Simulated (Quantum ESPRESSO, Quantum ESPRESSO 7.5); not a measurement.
# 1T-HfS2, 1 layer, rectangular cell: a series in strain along the first axis

Aim: how the results for 1T-HfS2, 1 layer, rectangular cell change with strain along the first axis.

Main program and level: Quantum ESPRESSO 7.5; plane-wave DFT, PBE, GBRV ultrasoft pseudopotentials.

### 1. Starting point

The cell holds 6 atoms: 4 S and 2 Hf. Cell: a = 3.640 Å, b = 6.305 Å, c = 18.212 Å, α = 90.0°, β = 90.0°, γ = 90.0°. It derives from HfS2. Vacuum lies along c.

Set-up: Cell and atoms are first relaxed; each strained cell is then held, the other axis too, and the atoms relax in it. A periodic run with 15 Å of vacuum in the starting cell gives the vacuum levels, and bands follow along a path.

Members -2, -1, 0, 1 and 2 took the same steps and show in the table alone.

### 2. Variable-cell relaxation of the reference

What the set-up leaves free in this member is relaxed.

File ref.relax.in:

```
&control
  prefix = 'ref.relax'
  outdir = './out'
  pseudo_dir = './pseudo'
  nstep = 80
  forc_conv_thr = 0.0004
  calculation = 'vc-relax'
  etot_conv_thr = 1e-06
/
&system
  ibrav = 0
  nat = 6
  ntyp = 2
  ecutwfc = 50
  ecutrho = 250
  occupations = 'smearing'
  smearing = 'fd'
  degauss = 0.004
/
&electrons
  conv_thr = 1e-09
  mixing_beta = 0.4
  electron_maxstep = 120
  mixing_mode = 'plain'
/
&ions
/
&cell
  cell_dofree = '2Dxy'
  press_conv_thr = 0.3
/
ATOMIC_SPECIES
  S   32.0600  s_pbe_v1.4.uspp.F.UPF
  Hf  178.4900  hf_pbe_v1.uspp.F.UPF
CELL_PARAMETERS angstrom
  3.64000000000000 0.00000000000000 0.00000000000000
  0.00000000000000 6.30466493955071 0.00000000000000
  0.00000000000000 0.00000000000000 18.21215919074174
ATOMIC_POSITIONS crystal
  S   0.500000000000 0.166666666600 0.411812785154
  S   0.000000000000 0.666666666600 0.411812785154
  Hf  0.000000000000 0.000000000000 0.500000000000
  Hf  0.500000000000 0.500000000000 0.500000000000
  S   0.000000000000 0.333333333300 0.588187214846
  S   0.500000000000 0.833333333300 0.588187214846
K_POINTS automatic
  8 4 1 0 0 0
```

Command:

```
$ OMP_NUM_THREADS=1 mpirun -n 4 pw.x -nk 2 -in ref.relax.in > ref.relax.out
```

Output:

```text
Program PWSCF v.7.5 starts
[citation notice left out]

     Parallel version (MPI & OpenMP), running on       4 processor cores
     Number of MPI processes:                 4
     Threads/MPI process:                     1

     MPI processes distributed on     1 nodes
[...]
Current dimensions of program PWSCF are:
     Max number of different atomic species (ntypx) = 10
     Max number of k-points (npk) =  40000
     Max angular momentum in pseudopotentials (lmaxx) =  4
     Found identity + (  0.5000 -0.5000  0.0000) symmetry
     This is a supercell, fractional translations are disabled
     Message from routine setup:
     using ibrav=0 with symmetry is DISCOURAGED, use correct ibrav instead

     K-points division:     npool     =       2
     R & G space division:  proc/nbgrp/npool/nimage =       2
     Subspace diagonalization in iterative solution of the eigenvalue problem:
     a serial algorithm will be used

     Parallelization info
     --------------------
     sticks:   dense  smooth     PW     G-vecs:    dense   smooth      PW
     Min         814     647    186                94122    67337   10436
     Max         815     648    187                94135    67352   10451
     Sum        1629    1295    373               188257   134689   20887

     Using Slab Decomposition

     bravais-lattice index     =            0
     lattice parameter (alat)  =       6.8786  a.u.
     unit-cell volume          =    2820.4697 (a.u.)^3
     number of atoms/cell      =            6
     number of atomic types    =            2
     number of electrons       =        48.00
     number of Kohn-Sham states=           29
     kinetic-energy cutoff     =      50.0000  Ry
     charge density cutoff     =     250.0000  Ry
     scf convergence threshold =      1.0E-09
     mixing beta               =       0.4000
     number of iterations used =            8  plain     mixing
     energy convergence thresh.=      1.0E-06
     force convergence thresh. =      4.0E-04
     press convergence thresh. =      3.0E-01
     Exchange-correlation= SLA  PW   PBE  PBE
                           (   1   4   3   4   0   0   0)
     nstep                     =           80

     celldm(1)=   6.878603  celldm(2)=   0.000000  celldm(3)=   0.000000
     celldm(4)=   0.000000  celldm(5)=   0.000000  celldm(6)=   0.000000

     crystal axes: (cart. coord. in units of alat)
               a(1) = (   1.000000   0.000000   0.000000 )
               a(2) = (   0.000000   1.732051   0.000000 )
               a(3) = (   0.000000   0.000000   5.003340 )

     reciprocal axes: (cart. coord. in units 2 pi/alat)
               b(1) = (  1.000000  0.000000  0.000000 )
               b(2) = (  0.000000  0.577350  0.000000 )
               b(3) = (  0.000000  0.000000  0.199866 )

     PseudoPot. # 1 for S  read from file:
     ./pseudo/s_pbe_v1.4.uspp.F.UPF
     Pseudo is Ultrasoft + core correction, Zval =  6.0
     Generated by new atomic code, or converted to UPF format
     Using radial grid of  907 points,  6 beta functions with:
                l(1) =   0
                l(2) =   0
                l(3) =   1
                l(4) =   1
                l(5) =   2
                l(6) =   2
     Q(r) pseudized with  8 coefficients,  rinner =    1.300   1.300   1.300
                                                       1.300   1.300

     PseudoPot. # 2 for Hf read from file:
     ./pseudo/hf_pbe_v1.uspp.F.UPF
     Pseudo is Ultrasoft + core correction, Zval = 12.0
     Generated by new atomic code, or converted to UPF format
     Using radial grid of  921 points,  8 beta functions with:
                l(1) =   0
                l(2) =   0
                l(3) =   0
                l(4) =   1
                l(5) =   1
                l(6) =   2
                l(7) =   2
                l(8) =   3
     Q(r) pseudized with  6 coefficients,  rinner =    1.200   1.200   1.200
                                                       1.200   1.200   1.200
                                                       1.200

     atomic species   valence    mass     pseudopotential
     S                 6.00    32.06000     S ( 1.00)
     Hf               12.00   178.49000     Hf( 1.00)

      4 Sym. Ops., with inversion, found

   Cartesian axes

     site n.     atom                  positions (alat units)
         1        S      tau(   1) = (   0.5000000   0.2886751   2.0604396  )
         2        S      tau(   2) = (   0.0000000   1.1547005   2.0604396  )
         3        Hf     tau(   3) = (   0.0000000   0.0000000   2.5016702  )
         4        Hf     tau(   4) = (   0.5000000   0.8660254   2.5016702  )
         5        S      tau(   5) = (   0.0000000   0.5773503   2.9429009  )
         6        S      tau(   6) = (   0.5000000   1.4433757   2.9429009  )

     number of k points=    15  Fermi-Dirac smearing, width (Ry)=  0.0040
                       cart. coord. in units 2pi/alat
        k(    1) = (   0.0000000   0.0000000   0.0000000), wk =   0.0625000
        k(    2) = (   0.0000000   0.1443376   0.0000000), wk =   0.1250000
        k(    3) = (   0.0000000  -0.2886751   0.0000000), wk =   0.0625000
        k(    4) = (   0.1250000   0.0000000   0.0000000), wk =   0.1250000
        k(    5) = (   0.1250000   0.1443376   0.0000000), wk =   0.2500000
        k(    6) = (   0.1250000  -0.2886751   0.0000000), wk =   0.1250000
        k(    7) = (   0.2500000   0.0000000   0.0000000), wk =   0.1250000
        k(    8) = (   0.2500000   0.1443376   0.0000000), wk =   0.2500000
        k(    9) = (   0.2500000  -0.2886751   0.0000000), wk =   0.1250000
        k(   10) = (   0.3750000   0.0000000   0.0000000), wk =   0.1250000
[...]
k(   15) = (  -0.5000000  -0.2886751   0.0000000), wk =   0.0625000

     Dense  grid:   188257 G-vectors     FFT dimensions: (  36,  60, 180)

     Smooth grid:   134689 G-vectors     FFT dimensions: (  32,  54, 160)

     Estimated max dynamical RAM per process >     408.03 MB

     Estimated total dynamical RAM >       1.55 GB

     Check: negative core charge=   -0.000006

     Initial potential from superposition of free atoms

     starting charge      43.9998, renormalised to      48.0000

     negative rho (up, down):  2.251E-01 0.000E+00
     Starting wfcs are   42 randomized atomic wfcs

     total cpu time spent up to now is        3.0 secs

     per-process dynamical memory:   120.6 Mb

     Self-consistent Calculation

     iteration #  1     ecut=    50.00 Ry     beta= 0.40
     Davidson diagonalization with overlap
[...]
Energy error            =      1.7E-02 Ry
     Gradient error          =      5.1E-02 Ry/Bohr
     Cell gradient error     =      1.1E+01 kbar

     number of scf cycles    =   2
     number of bfgs steps    =   1

     enthalpy           old  =    -414.9824484461 Ry
     enthalpy           new  =    -414.9994719861 Ry

     CASE: enthalpy          _new < enthalpy          _old

     new trust radius        =       0.0728404611 bohr
     new conv_thr            =       0.0000000010 Ry

     new unit-cell volume =   2789.57880 a.u.^3 (   413.37293 Ang^3 )
     density =      1.94915 g/cm^3

CELL_PARAMETERS (angstrom)
   3.620159764   0.000000000   0.000000000
   0.000000000   6.269788016   0.000000000
   0.000000000   0.000000000  18.212159191

ATOMIC_POSITIONS (crystal)
S                0.5000000000        0.1666662164        0.4158533213
S                0.0000000000        0.6666662306        0.4158533130
Hf               0.0000000000        0.0000000000        0.5000000000
Hf               0.5000000000        0.5000000000        0.5000000000
S                0.0000000000        0.3333337693        0.5841466870
S                0.5000000000        0.8333337835        0.5841466787

[...]
NEW-OLD atomic charge density approx. for the potential
     New effective cutoffs (rho, wfc):  252.71   50.54

     Check: negative core charge=   -0.000005

     negative rho (up, down):  2.226E-01 0.000E+00

     total cpu time spent up to now is      164.7 secs

     per-process dynamical memory:   140.5 Mb

     Self-consistent Calculation

     iteration #  1     ecut=    50.00 Ry     beta= 0.40
     Davidson diagonalization with overlap
     ethr =  1.00E-06,  avg # of iterations =  9.4

     negative rho (up, down):  2.225E-01 0.000E+00

     total cpu time spent up to now is      175.7 secs

     total energy              =    -415.01166294 Ry
     estimated scf accuracy    <       0.00280329 Ry

[...]
iteration # 14     ecut=    50.00 Ry     beta= 0.40
[...]
negative rho (up, down):  2.225E-01 0.000E+00

[...]
End of self-consistent calculation

[...]
the Fermi energy is    -1.3947 ev

!    total energy              =    -415.01265588 Ry
     estimated scf accuracy    <          1.1E-10 Ry
     smearing contrib. (-TS)   =      -0.00000113 Ry
     internal energy E=F+TS    =    -415.01265476 Ry

     The total energy is F=E-TS. E is the sum of the following terms:
     one-electron contribution =   -1265.26951121 Ry
     hartree contribution      =     632.11245951 Ry
     xc contribution           =    -185.10867914 Ry
     ewald contribution        =     403.25307608 Ry

     convergence has been achieved in  14 iterations

     negative rho (up, down):  2.225E-01 0.000E+00

     Forces acting on atoms (cartesian axes, Ry/au):

     atom    1 type  1   force =    -0.00000000   -0.00000554    0.03335759
     atom    2 type  1   force =     0.00000000   -0.00000561    0.03335755
     atom    3 type  2   force =     0.00000000    0.00000000    0.00000000
     atom    4 type  2   force =     0.00000000    0.00000000    0.00000000
     atom    5 type  1   force =     0.00000000    0.00000561   -0.03335755
     atom    6 type  1   force =     0.00000000    0.00000554   -0.03335759

     Total force =     0.066715     Total SCF correction =     0.000011

     Computing stress (Cartesian axis) and pressure

     negative rho (up, down):  2.225E-01 0.000E+00
          total   stress  (Ry/bohr**3)                   (kbar)     P=      -10.04
  -0.00003410   0.00000000   0.00000000           -5.02        0.00        0.00
   0.00000000  -0.00003521   0.00000005            0.00       -5.18        0.01
   0.00000000   0.00000005  -0.00013547            0.00        0.01      -19.93

     Energy error            =      1.3E-02 Ry
     Gradient error          =      3.3E-02 Ry/Bohr
     Cell gradient error     =      5.2E+00 kbar

     number of scf cycles    =   3
     number of bfgs steps    =   2

     enthalpy           old  =    -414.9994719861 Ry
     enthalpy           new  =    -415.0126558818 Ry

     CASE: enthalpy          _new < enthalpy          _old

     new trust radius        =       0.1092606917 bohr
     new conv_thr            =       0.0000000008 Ry

     new unit-cell volume =   2771.64050 a.u.^3 (   410.71475 Ang^3 )
     density =      1.96177 g/cm^3

CELL_PARAMETERS (angstrom)
   3.608654336   0.000000000   0.000000000
   0.000000000   6.249331697   0.000000000
   0.000000000   0.000000000  18.212159191

ATOMIC_POSITIONS (crystal)
S                0.5000000000        0.1666650327        0.4190280282
S                0.0000000000        0.6666650397        0.4190280159
Hf               0.0000000000        0.0000000000        0.5000000000
Hf               0.5000000000        0.5000000000        0.5000000000
S                0.0000000000        0.3333349602        0.5809719841
S                0.5000000000        0.8333349672        0.5809719718

[...]
NEW-OLD atomic charge density approx. for the potential
     New effective cutoffs (rho, wfc):  254.35   50.87

     Check: negative core charge=   -0.000005

     negative rho (up, down):  2.227E-01 0.000E+00

     total cpu time spent up to now is      247.9 secs

     per-process dynamical memory:   140.5 Mb

[...]
!    total energy              =    -415.02117945 Ry
[...]
Total force =     0.010294     Total SCF correction =     0.000032
[...]
number of bfgs steps    =   3
[...]
new trust radius        =       0.0165687625 bohr
[...]
!    total energy              =    -415.02152972 Ry
[...]
Total force =     0.003007     Total SCF correction =     0.000006
[...]
number of bfgs steps    =   4
[...]
new trust radius        =       0.0182256388 bohr
[...]
!    total energy              =    -415.02192578 Ry
[...]
Total force =     0.001558     Total SCF correction =     0.000004
[...]
number of bfgs steps    =   5
[...]
new trust radius        =       0.0273378884 bohr
[...]
!    total energy              =    -415.02236140 Ry
[...]
Total force =     0.003936     Total SCF correction =     0.000008
[...]
number of bfgs steps    =   6
[...]
new trust radius        =       0.0410057830 bohr
[...]
!    total energy              =    -415.02279755 Ry
[...]
Total force =     0.004284     Total SCF correction =     0.000009
[...]
number of bfgs steps    =   7
[...]
new trust radius        =       0.0397978702 bohr
[...]
!    total energy              =    -415.02297258 Ry
[...]
Total force =     0.002050     Total SCF correction =     0.000002
[...]
number of bfgs steps    =   8
[...]
new trust radius        =       0.0022319023 bohr
[...]
Self-consistent Calculation

     iteration #  1     ecut=    50.00 Ry     beta= 0.40
     Davidson diagonalization with overlap
     ethr =  1.00E-06,  avg # of iterations =  2.0

     Threshold (ethr) on eigenvalues was too large:
     Diagonalizing with lowered threshold

     Davidson diagonalization with overlap
     ethr =  1.28E-09,  avg # of iterations =  5.6

     negative rho (up, down):  2.214E-01 0.000E+00

     total cpu time spent up to now is      649.1 secs

     total energy              =    -415.02297907 Ry
     estimated scf accuracy    <       0.00000306 Ry

     iteration #  2     ecut=    50.00 Ry     beta= 0
[key lines of the parts left out:]
the Fermi energy is    -1.4431 ev
convergence has been achieved in  11 iterations
```

Run time: 15 min. Hardware: 4 MPI ranks of Arm Neoverse V1, shared host; peak memory 1.7 GiB.

Relaxation path:

```csv
step,energy less that of the first step (eV),largest force (eV/Å),volume (Å³)
1,0.0000,1.7025,417.95
2,-0.2316,1.3127,415.64
3,-0.4110,0.8577,413.37
4,-0.5270,0.1323,410.71
5,-0.5317,0.0387,411.23
6,-0.5371,0.0200,412.64
7,-0.5430,0.0506,414.75
8,-0.5490,0.0551,417.95
9,-0.5514,0.0264,421.06
10,-0.5515,0.0099,421.24
11,-0.5515,0.0003,421.18
12,-0.5515,0.0000,421.16
13,-0.5508,0.0008,421.16
```

```csv
cell as run,before,after,change
a (Å),3.640,3.655,+0.4 %
b (Å),6.305,6.328,+0.4 %
```

The atoms that moved most (Å, along periodic axes as changes of fractional coordinates times the final cell, across vacuum about the mean position):

```csv
atom,dx,dy,dz,length
S5,0.000,0.000,-0.163,0.163
S2,0.000,0.000,0.163,0.163
S6,0.000,0.000,-0.163,0.163
S1,0.000,0.000,0.163,0.163
```

The relaxed structure:

```xyz
6
Lattice="3.6547 0.0000 0.0000 0.0000 6.3276 0.0000 0.0000 0.0000 18.2122" Properties=species:S:1:pos:R:3
S     1.8274    1.0544    7.6631
S     0.0000    4.2182    7.6631
Hf    0.0000    0.0000    9.1061
Hf    1.8274    3.1638    9.1061
S     0.0000    2.1093   10.5491
S     1.8274    5.2731   10.5491
```

 The last row is no step: it is a fresh SCF in the final cell with a new plane-wave basis, +1 meV from the row before.

Read from the output:

* free energy: -5646.6747 eV
* Fermi energy: -1.446 eV

(Part 1 of 7 ends here.)

[Logs are printed without paths, hosts, clocks, repeated set-up lines and the standing remarks that a program may print on its own settings, such as how far it seeks lower states.]

[Hosts, paths, dates, database ids (printed as entryN), source tags and the programs' standing remarks are cut or masked in the printed files.]

[Maps of the electrostatic potential energy from the unnamed code leave out the sawtooth potential of an applied field or a dipole correction, so their vacuum need not be flat; planar profiles and work functions include it.]
